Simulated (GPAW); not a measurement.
## Ballistic transport through disilanedithiol between two Pt chains, cheap and dear

How well does disilanedithiol between two Pt chains conduct at low bias, and how far do basis and functional move the answer?

Main program and level: GPAW 26.7.0; GPAW LCAO, PAW setups; Landauer transmission from Green's functions with principal layers (ASE), zero bias.

Most raw output is cut from this account.

## 1. Starting point

The cell holds 22 atoms: 14 Pt, 2 S, 4 H and 2 Si. Cell: a = 12.192 Å, b = 10.533 Å, c = 40.579 Å, α = 90.0°, β = 90.0°, γ = 90.0°. Regions: left lead, 7 atoms (7 Pt); channel, 8 atoms (2 S, 4 H and 2 Si); right lead, 7 atoms (7 Pt). Vacuum lies along a and b. The structure is stacked along c, and the current runs across the ab planes.

## 2. GPAW, dzp

Localised orbitals split the wire into layers that couple to their neighbours alone, which is what the Green's function method needs; double zeta with polarisation is the usual level for numbers.

run.py reads:

```python
import json
import numpy as np
from ase import Atoms
from ase.transport.calculators import TransportCalculator
from gpaw import GPAW, FermiDirac
from gpaw.lcao.tools import get_lcao_hamiltonian
from scipy.linalg import eigh

# The junction with lead layers at both ends, along the third cell vector
device = Atoms(
    ['Pt', 'Pt', 'Pt', 'Pt', 'Pt', 'Pt', 'Pt', 'S', 'H', 'Si', 'H', 'H', 'Si', 'H', 'S', 'Pt', 'Pt', 'Pt', 'Pt', 'Pt', 'Pt', 'Pt'],
    positions=[
        [6.09610, 5.26625, 1.20000],
        [6.09610, 5.26625, 3.60000],
        [6.09610, 5.26625, 6.00000],
        [6.09610, 5.26625, 8.40000],
        [6.09610, 5.26625, 10.80000],
        [6.09610, 5.26625, 13.20000],
        [6.09610, 5.26625, 15.60000],
        [4.98968, 5.10098, 17.66664],
        [6.51429, 3.25000, 19.39289],
        [5.85271, 4.57097, 19.56138],
        [6.90979, 5.57478, 19.85821],
        [3.25000, 3.47974, 20.99223],
        [4.27838, 4.52348, 21.24688],
        [3.60046, 5.84111, 21.37532],
        [5.18480, 4.10235, 23.15262],
        [6.09610, 5.26625, 24.97947],
        [6.09610, 5.26625, 27.37947],
        [6.09610, 5.26625, 29.77947],
        [6.09610, 5.26625, 32.17947],
        [6.09610, 5.26625, 34.57947],
        [6.09610, 5.26625, 36.97947],
        [6.09610, 5.26625, 39.37947]],
    cell=[[12.1922, 0.0, 0.0], [0.0, 10.5325, 0.0], [0.0, 0.0, 40.57947]],
    pbc=True)

# One principal layer of the lead: the first 5 atoms of the device
lead = Atoms(
    ['Pt', 'Pt', 'Pt', 'Pt', 'Pt'],
    positions=[
        [6.09610, 5.26625, 1.20000],
        [6.09610, 5.26625, 3.60000],
        [6.09610, 5.26625, 6.00000],
        [6.09610, 5.26625, 8.40000],
        [6.09610, 5.26625, 10.80000]],
    cell=[[12.1922, 0.0, 0.0], [0.0, 10.5325, 0.0], [0.0, 0.0, 12.0]],
    pbc=True)

settings = dict(mode='lcao', basis='dzp', xc='PBE', h=0.2,
                occupations=FermiDirac(0.1), maxiter=250,
                mixer=dict(beta=0.1, nmaxold=8, weight=100.0),
                convergence=dict(density=0.0001))
energies = np.arange(-2, 2 + 1e-9, 0.05)
eta = 0.0001
n1, n2 = 1, 1
# k and -k transmit alike, so half of the mesh across the current serves
mesh = [(i, j) for i in range(n1) for j in range(n2) if (i, j) <= (-i % n1, -j % n2)]
weights = np.array([1 if (i, j) == (-i % n1, -j % n2) else 2 for i, j in mesh]) / (n1 * n2)


def ground_state(atoms, size, txt):
    atoms.calc = GPAW(kpts={'size': size, 'gamma': True}, symmetry={'tolerance': 1e-3}, txt=txt, **settings)
    atoms.get_potential_energy()
    return atoms.calc.get_fermi_level()


def blocks(atoms, fermi, points, nz, cells):
    """H - E_F S and S between cell 0 and the cells above it, at each point across the current."""
    kz = np.arange(nz) / nz
    calc = atoms.calc.fixed_density(kpts=[(*k, z) for k in points for z in kz], symmetry='off', txt=None)
    H, S = get_lcao_hamiltonian(calc)
    H = (H - fermi * S).reshape(len(H), len(points), nz, *S.shape[1:])
    S = S.reshape(H.shape[1:])
    phases = [np.exp(-2j * np.pi * kz * R) / nz for R in cells]
    return [(np.einsum('skzij,z->ksij', H, p), np.einsum('kzij,z->kij', S, p)) for p in phases]


def pair(a, b):
    return np.block([[a, b], [b.T.conj(), a]])


def count_channels(h, s, cells, nk=240):
    """Half the number of times that the lead's bands cross each energy, unfolded to its shortest repeat."""
    b = len(h) // cells
    bands = []
    for k in (np.arange(nk + 1) + 0.5) / nk:
        hk, sk = h[:b, :b].copy(), s[:b, :b].copy()
        for R in range(1, cells):
            phase, block = np.exp(2j * np.pi * k * R), slice(R * b, (R + 1) * b)
            hk += h[:b, block] * phase + (h[:b, block] * phase).T.conj()
            sk += s[:b, block] * phase + (s[:b, block] * phase).T.conj()
        w, u = eigh(sk)
        x = u[:, w > 1e-5] / w[w > 1e-5]**0.5  # drop near-dependent combinations
        bands.append(np.r_[eigh(x.T.conj() @ hk @ x, eigvals_only=True), [1e9] * (w <= 1e-5).sum()])
    below = np.array(bands)[:, :, None] < energies
    return (below[1:] != below[:-1]).sum((0, 1)) / 2


fermi_lead = ground_state(lead, (1, 1, 10), 'lead.txt')
fermi_device = ground_state(device, (1, 1, 2), 'device.txt')
T, channels, eigen, tail, misfit, shifts = [], [], [], 0.0, 0.0, []
for first in range(0, len(mesh), 229):
    points = [(i / n1, j / n2) for i, j in mesh[first:first + 229]]
    (H0k, S0k), (H1k, S1k), (H2k, _) = blocks(lead, fermi_lead, points, 5, range(3))
    [(Hk, Sk)] = blocks(device, fermi_device, points, 2, [0])
    tail = max(tail, abs(H2k).max())
    for H0, S0, H1, S1, H, S in zip(H0k, S0k, H1k, S1k, Hk, Sk):
        n = len(S0)
        # Shift the lead onto the potential of the device's first layer
        shift = ((H[:, 0, 0] - H0[:, 0, 0]) / S0[0, 0]).real.mean()
        shifts.append(shift)
        misfit = max(misfit, abs(H[:, :n, :n] - H0 - shift * S0).max())
        Tk, Ck, Ek = [], [], []
        for s in range(len(H)):
            t = s % len(H0)  # a lead without moments serves both spins
            h1, s1 = pair(H0[t] + shift * S0, H1[t] + shift * S1), pair(S0, S1)
            leads = dict(h1=h1, s1=s1, energies=energies, eta=eta, eta1=eta, eta2=eta)
            calc = TransportCalculator(h=H[s], s=S, eigenchannels=3, **leads)
            Tk.append(calc.get_transmission())
            Ek.append(np.sort(calc.eigenchannels_ne, axis=0)[::-1])
            Ck.append(count_channels(h1, s1, 10))
        T.append(Tk)
        channels.append(Ck)
        eigen.append(Ek)
T, channels = np.array(T), np.array(channels)
mean, open_channels = np.einsum('kse,k->se', T, weights), np.einsum('kse,k->se', channels, weights)

print(f'basis functions: device {len(S)}, principal layer {n}')
print(f'Fermi level: lead {fermi_lead:.4f} eV, device {fermi_device:.4f} eV; lead shifted by {np.mean(shifts):.4f} eV')
print(f'largest coupling past the next layer {tail:.2e} eV, largest misfit of the first layer {misfit:.3f} eV')
print('  E-E_F (eV)   ' + 'T (one spin)  channels')
for e, t, c in zip(energies, mean.T, open_channels.T):
    print(f'{e:10.3f}  ', *[f'{x:11.4e}' for x in t], *[f'{x:9.4f}' for x in c])

kT = 8.617333e-5 * 500
fine = np.linspace(energies[0], energies[-1], 4001)
both = np.exp(np.interp(fine, energies, np.log(np.maximum(mean.sum(0) * 2 / len(mean), 1e-30))))
fermi = lambda mu: 1 / (1 + np.exp(np.clip((fine - mu) / kT, -200, 200)))
slope = fermi(0) * (1 - fermi(0)) / kT
G = np.trapezoid(both * slope, fine) / 2
seebeck = -np.trapezoid(both * slope * fine, fine) / (2 * G * 500) * 1e6
print(f'conductance at 500 K: {G:.5g} G0 a cell; thermopower {seebeck:.4g} uV/K')
bias = [0.1, 0.2, 0.5, 1.0, 1.5, 2.0]
current = [38.74 * np.trapezoid(both * (fermi(V / 2) - fermi(-V / 2)), fine) for V in bias]
for V, I in zip(bias, current):
    print(f'current from the zero-bias T(E) at {V} V: {I:.5g} uA')
zero = abs(energies).argmin()
json.dump(dict(energies=energies.tolist(), T=mean.tolist(), channels=open_channels.tolist(), G=G, seebeck=seebeck,
               bias=bias, current=current, tail=tail, misfit=misfit, shift=np.mean(shifts), n_device=len(S), n_lead=n,
               fermi=[fermi_lead, fermi_device], energy=device.get_potential_energy(),
               moments=device.get_magnetic_moments().tolist(), mesh=mesh, weights=weights.tolist(),
               T_k=T[:, :, zero].tolist(), eigen=np.array(eigen[0]).tolist()), open('result.json', 'w'))
```

Run with:

```bash
OMP_NUM_THREADS=1 OPENBLAS_NUM_THREADS=1 python run.py
```

Elapsed: 4.7 min, on 1 thread of Intel Xeon Platinum 8375C at 2.90GHz (Ice Lake), shared host; peak memory 2.1 GiB.

This step gave:

```yaml
conductance: 0.4555 G₀
largest_coupling_past_the_next_principal_layer: 8.09e-6 eV
largest_misfit_of_the_first_principal_layer: 0.2073 eV
shift_that_aligns_the_lead: 0.007239 eV
basis_functions_of_the_junction: 450
basis_functions_of_a_principal_layer: 135
transmission_at_the_fermi_level_one_spin: 0.4574
```

One spin. Table of transmission, zone mean by energy, zero at the Fermi level:

| energy (eV) | transmission, zone mean |
| --- | --- |
| -2.00 | 0.387 |
| -1.90 | 0.446 |
| -1.80 | 0.500 |
| -1.70 | 0.530 |
| -1.55 | 0.450 |
| -1.45 | 0.410 |
| -1.35 | 0.355 |
| -1.25 | 0.252 |
| -1.15 | 0.316 |
| -1.05 | 0.289 |
| -0.90 | 0.350 |
| -0.80 | 0.397 |
| -0.70 | 0.421 |
| -0.60 | 0.428 |
| -0.50 | 0.433 |
| -0.40 | 0.486 |
| -0.25 | 0.616 |
| -0.15 | 0.529 |
| -0.05 | 0.480 |
| 0.00 | 0.457 |
| 0.05 | 0.432 |
| 0.15 | 0.378 |
| 0.25 | 0.322 |
| 0.40 | 0.227 |
| 0.50 | 0.224 |
| 0.60 | 0.231 |
| 0.70 | 0.243 |
| 0.80 | 0.133 |
| 0.90 | 0.0902 |
| 1.05 | 0.0617 |
| 1.15 | 0.0511 |
| 1.25 | 0.0438 |
| 1.35 | 0.0385 |
| 1.45 | 0.0345 |
| 1.55 | 0.0315 |
| 1.70 | 0.0282 |
| 1.80 | 0.0266 |
| 1.90 | 0.0253 |
| 2.00 | 0.0244 |

Not self-consistent under bias; the bias window is split evenly. Current through one cell, from the zero-bias transmission against bias:

```
bias (V)  current through one cell, from the zero-bias transmission (μA)
   0.100                                                            3.53
   0.200                                                            7.05
   0.500                                                            17.4
   1.000                                                            31.8
   1.500                                                            44.2
   2.000                                                            53.4
```

Transmission of the three most open eigenchannels against energy, zero at the Fermi level:

```csv
energy (eV),channel 1,channel 2,channel 3
-2.00,0.380,0.00750,3.6e-6
-1.90,0.441,0.00550,9.6e-5
-1.80,0.496,0.00394,3.3e-4
-1.70,0.526,0.00310,5.9e-4
-1.55,0.446,0.00369,6.9e-4
-1.45,0.405,0.00440,6.9e-4
-1.35,0.350,0.00469,5.2e-4
-1.25,0.248,0.00353,3.2e-4
-1.15,0.311,0.00467,3.5e-4
-1.05,0.284,0.00433,2.4e-4
-0.90,0.346,0.00449,2.2e-4
-0.80,0.391,0.00549,3.2e-4
-0.70,0.413,0.00668,4.9e-4
-0.60,0.420,0.00760,6.6e-4
-0.50,0.426,0.00650,9.9e-4
-0.40,0.478,0.00650,0.00161
-0.25,0.586,0.0295,5.8e-4
-0.15,0.510,0.0184,6.6e-4
-0.05,0.466,0.0138,6.9e-4
0.00,0.445,0.0119,6.7e-4
0.05,0.421,0.00996,6.4e-4
0.15,0.371,0.00634,5.3e-4
0.25,0.318,0.00298,4.0e-4
0.40,0.226,2.3e-4,1.3e-4
0.50,0.224,1.8e-4,8.6e-5
0.60,0.231,1.1e-4,5.3e-5
0.70,0.243,3.2e-5,1.6e-5
0.80,0.133,3.4e-11,0
0.90,0.0902,3.7e-11,0
1.05,0.0617,3.8e-11,0
1.15,0.0511,3.8e-11,0
1.25,0.0438,3.9e-11,0
1.35,0.0385,4.0e-11,0
1.45,0.0345,4.0e-11,0
1.55,0.0315,4.1e-11,0
1.70,0.0282,4.2e-11,0
1.80,0.0266,4.3e-11,0
1.90,0.0253,4.4e-11,0
2.00,0.0244,4.5e-11,0
```

Couplings past the next layer reach 8.1e-6 eV, small enough to drop; the matrix elements of the cell's first layer differ from the bulk lead's by up to 0.21 eV. That layer keeps its own values in the calculation, and only beyond it is the lead taken as perfect. The Fermi levels of lead and junction count from different zeros of potential, one for each periodic cell; with both set to zero, the small remaining shift is what aligns them. Without spin-orbit coupling, which is large for these atoms, channel counts and T are those of the scalar-relativistic bands. By hand: G = 0.4555 × 77.48 μS = 35.3 μS, a resistance of 28.3 kΩ; at 0.1 V a linear junction would pass 3.53 μA, and the integral over the bias window gives 3.53 μA.

## 3. GPAW, szp: basis = "szp(dzp)"

One radial function a shell plus polarisation makes the matrices smaller; the question is what that costs.

run.py: that of step 2 with these lines changed.

```diff
@@ -49,3 +49,3 @@
 
-settings = dict(mode='lcao', basis='dzp', xc='PBE', h=0.2,
+settings = dict(mode='lcao', basis='szp(dzp)', xc='PBE', h=0.2,
                 occupations=FermiDirac(0.1), maxiter=250,
```

It took 3.6 min on 1 thread; peak memory 2 GiB.

Numbers from this step:

```yaml
conductance: 0.4699 G₀
largest_coupling_past_the_next_principal_layer: 8.13e-6 eV
largest_misfit_of_the_first_principal_layer: 0.2204 eV
shift_that_aligns_the_lead: 0.004548 eV
basis_functions_of_the_junction: 262
basis_functions_of_a_principal_layer: 75
transmission_at_the_fermi_level_one_spin: 0.4733
```

One spin. The transmission, zone mean by energy, zero at the Fermi level:

```
energy (eV)  transmission, zone mean
      -2.00                    0.229
      -1.85                    0.298
      -1.70                    0.353
      -1.65                    0.358
      -1.60                    0.355
      -1.45                    0.274
      -1.30                    0.232
      -1.15                    0.264
      -1.05                    0.261
      -0.90                    0.350
      -0.75                    0.425
      -0.60                    0.431
      -0.50                    0.460
      -0.45                    0.511
      -0.35                    0.454
      -0.25                    0.612
      -0.20                    0.558
      -0.05                    0.489
       0.00                    0.473
       0.05                    0.453
       0.20                    0.378
       0.35                    0.257
       0.50                    0.253
       0.60                    0.265
       0.75                    0.154
       0.90                   0.0952
       1.05                   0.0709
       1.15                   0.0612
       1.30                   0.0515
       1.45                   0.0453
       1.60                   0.0412
       1.70                   0.0394
       1.85                   0.0377
       2.00                   0.0370
```

Not self-consistent under bias; the bias window is split evenly. The current through one cell, from the zero-bias transmission by bias:

```
bias (V)  current through one cell, from the zero-bias transmission (μA)
   0.100                                                            3.64
   0.200                                                            7.26
   0.500                                                            17.9
   1.000                                                            33.0
   1.500                                                            45.9
   2.000                                                            55.1
```

The transmission of the three most open eigenchannels by energy, zero at the Fermi level:

| energy (eV) | channel 1 | channel 2 | channel 3 |
| --- | --- | --- | --- |
| -2.00 | 0.226 | 0.00221 | 2.6e-4 |
| -1.85 | 0.295 | 0.00329 | 8.8e-5 |
| -1.70 | 0.347 | 0.00536 | 5.7e-7 |
| -1.60 | 0.348 | 0.00679 | 1.9e-5 |
| -1.45 | 0.266 | 0.00783 | 1.2e-4 |
| -1.30 | 0.225 | 0.00644 | 2.4e-4 |
| -1.15 | 0.257 | 0.00624 | 6.8e-4 |
| -1.05 | 0.254 | 0.00560 | 9.6e-4 |
| -0.90 | 0.343 | 0.00531 | 0.00209 |
| -0.75 | 0.414 | 0.00702 | 0.00351 |
| -0.60 | 0.419 | 0.00738 | 0.00392 |
| -0.50 | 0.449 | 0.00602 | 0.00491 |
| -0.35 | 0.438 | 0.0114 | 0.00458 |
| -0.20 | 0.535 | 0.0202 | 0.00237 |
| -0.05 | 0.474 | 0.0130 | 0.00224 |
| 0.00 | 0.460 | 0.0113 | 0.00208 |
| 0.05 | 0.441 | 0.00952 | 0.00186 |
| 0.20 | 0.372 | 0.00432 | 0.00108 |
| 0.35 | 0.257 | 3.6e-4 | 6.5e-5 |
| 0.50 | 0.253 | 2.1e-4 | 3.4e-5 |
| 0.60 | 0.265 | 1.1e-4 | 1.7e-5 |
| 0.75 | 0.154 | 0 | 0 |
| 0.90 | 0.0952 | 0 | 0 |
| 1.05 | 0.0709 | 0 | 0 |
| 1.15 | 0.0612 | 0 | 0 |
| 1.30 | 0.0515 | 0 | 0 |
| 1.45 | 0.0453 | 0 | 0 |
| 1.60 | 0.0412 | 0 | 0 |
| 1.70 | 0.0394 | 0 | 0 |
| 1.85 | 0.0377 | 0 | 0 |
| 2.00 | 0.0370 | 0 | 0 |

The conductance, 0.470 G₀, lies 3.1 % above that of the dzp run.

## 4. Minimal basis

One function for each valence shell of the setup, as for a first survey of a large system.

run.py: that of step 3 with these lines changed.

```diff
@@ -49,3 +49,3 @@
 
-settings = dict(mode='lcao', basis='szp(dzp)', xc='PBE', h=0.2,
+settings = dict(mode='lcao', basis='sz(dzp)', xc='PBE', h=0.2,
                 occupations=FermiDirac(0.1), maxiter=250,
```

The job ended after 3.2 min (1 thread; peak memory 1.9 GiB).

Numbers from this step:

- conductance: 0.4770 G₀
- largest coupling past the next principal layer: 8.11e-6 eV
- largest misfit of the first principal layer: 0.07830 eV
- shift that aligns the lead: 0.005996 eV
- basis functions of the junction: 188
- basis functions of a principal layer: 60
- transmission at the Fermi level (one spin): 0.4814

One spin. The transmission, zone mean by energy, zero at the Fermi level:

| energy (eV) | transmission, zone mean |
| --- | --- |
| -2.00 | 0.236 |
| -1.90 | 0.287 |
| -1.80 | 0.328 |
| -1.70 | 0.345 |
| -1.55 | 0.308 |
| -1.45 | 0.259 |
| -1.35 | 0.241 |
| -1.25 | 0.183 |
| -1.15 | 0.257 |
| -1.05 | 0.250 |
| -0.90 | 0.322 |
| -0.80 | 0.385 |
| -0.70 | 0.399 |
| -0.60 | 0.407 |
| -0.50 | 0.433 |
| -0.40 | 0.519 |
| -0.25 | 0.579 |
| -0.15 | 0.514 |
| -0.05 | 0.493 |
| 0.00 | 0.481 |
| 0.05 | 0.465 |
| 0.15 | 0.424 |
| 0.25 | 0.368 |
| 0.40 | 0.281 |
| 0.50 | 0.290 |
| 0.60 | 0.306 |
| 0.70 | 0.208 |
| 0.80 | 0.135 |
| 0.90 | 0.104 |
| 1.05 | 0.0793 |
| 1.15 | 0.0692 |
| 1.25 | 0.0620 |
| 1.35 | 0.0567 |
| 1.45 | 0.0527 |
| 1.55 | 0.0498 |
| 1.70 | 0.0468 |
| 1.80 | 0.0457 |
| 1.90 | 0.0450 |
| 2.00 | 0.0449 |

The conductance, 0.477 G₀, lies 4.7 % above that of the dzp run.

## 5. revPBE in the dzp basis: xc = "revPBE"

Back in the dzp basis, the functional changes from PBE to revPBE, to set the spread between functionals beside that between bases.

run.py: that of step 4 with these lines changed.

```diff
@@ -49,3 +49,3 @@
 
-settings = dict(mode='lcao', basis='sz(dzp)', xc='PBE', h=0.2,
+settings = dict(mode='lcao', basis='dzp', xc='revPBE', h=0.2,
                 occupations=FermiDirac(0.1), maxiter=250,
```

The job ended after 4.6 min (1 thread; peak memory 2 GiB).

Numbers from this step:

```
conductance                                    : 0.4459 G₀
largest coupling past the next principal layer : 8.03e-6 eV
largest misfit of the first principal layer    : 0.2095 eV
shift that aligns the lead                     : 0.006239 eV
basis functions of the junction                : 450
basis functions of a principal layer           : 135
transmission at the Fermi level (one spin)     : 0.4485
```

One spin. Transmission, zone mean against energy, zero at the Fermi level:

```csv
energy (eV),"transmission, zone mean"
-2.00,0.375
-1.85,0.462
-1.70,0.518
-1.60,0.501
-1.45,0.397
-1.30,0.304
-1.15,0.307
-1.05,0.281
-0.90,0.344
-0.75,0.405
-0.60,0.417
-0.50,0.427
-0.35,0.437
-0.25,0.598
-0.20,0.551
-0.05,0.470
0.00,0.448
0.05,0.424
0.20,0.344
0.35,0.230
0.50,0.220
0.60,0.229
0.75,0.183
0.90,0.0901
1.05,0.0617
1.15,0.0511
1.30,0.0408
1.45,0.0343
1.60,0.0300
1.70,0.0279
1.85,0.0255
2.00,0.0239
```

The conductance, 0.446 G₀, lies 2.1 % below that of the dzp run.

## 6. All levels side by side

Times are for 1 thread of Intel Xeon Platinum 8375C at 2.90GHz (Ice Lake), shared host. Results by setting:

| no. | run | conductance (G₀) | time | memory (GiB) |
| --- | --- | --- | --- | --- |
| 1 | dzp | 0.4555 | 4.7 min | 2.1 |
| 2 | szp | 0.4699 | 3.6 min | 2.0 |
| 3 | sz | 0.4770 | 3.2 min | 1.9 |
| 4 | dzp revPBE | 0.4459 | 4.6 min | 2.0 |

## 7. Comparison

The curves are compared point by point over the common energies.

This step: comparison of transmission and cost over codes and levels (GPAW 26.7.0).

Ladder, by row:

| step | code | T at the Fermi level (sum over the listed spins) | conductance (G0) | r.m.s. T(E) from the first | wall time (s) | peak memory (GiB) | threads |
| --- | --- | --- | --- | --- | --- | --- | --- |
| dzp | GPAW | 0.4574 | 0.4555 | 0 | 281.1 | 2.06 | 1 |
| szp | GPAW | 0.4733 | 0.4699 | 0.06738 | 217.5 | 1.98 | 1 |
| sz | GPAW | 0.4814 | 0.477 | 0.07413 | 190.3 | 1.92 | 1 |
| dzp-revPBE | GPAW | 0.4485 | 0.4459 | 0.008457 | 276.1 | 2.05 | 1 |

The transmission, zone mean, sum over the listed spins by energy, zero at the Fermi level:

```
energy (eV)     dzp     szp      sz  dzp-revPBE
     -2.000   0.387   0.229   0.236       0.375
     -1.800   0.500   0.320   0.328       0.487
     -1.700   0.530   0.353   0.345       0.518
     -1.650   0.528   0.358   0.341       0.517
     -1.600   0.509   0.355   0.328       0.501
     -1.400   0.385   0.264   0.252       0.373
     -1.200   0.301   0.262   0.254       0.299
     -1.000   0.296   0.282   0.267       0.291
     -0.800   0.397   0.417   0.385       0.391
     -0.600   0.428   0.431   0.407       0.417
     -0.400   0.486   0.486   0.519       0.466
     -0.250   0.616   0.612   0.579       0.598
     -0.200   0.568   0.558   0.540       0.551
      0.000   0.457   0.473   0.481       0.448
      0.200   0.352   0.378   0.401       0.344
      0.400   0.227   0.252   0.281       0.223
      0.600   0.231   0.265   0.306       0.229
      0.800   0.133   0.127   0.135       0.132
      1.000  0.0689  0.0773  0.0859      0.0689
      1.200  0.0471  0.0574  0.0653      0.0471
      1.400  0.0363  0.0471  0.0545      0.0362
      1.600  0.0302  0.0412  0.0486      0.0300
      1.800  0.0266  0.0381  0.0457      0.0262
      2.000  0.0244  0.0370  0.0449      0.0239
```

(Continued in part 2 of 2.)

[Logs are printed without paths, hosts, clocks, repeated set-up lines and the standing remarks that a program may print on its own settings, such as how far it seeks lower states.]

[Hosts, paths, dates, database ids (printed as entryN), source tags and the programs' standing remarks are cut or masked in the printed files.]
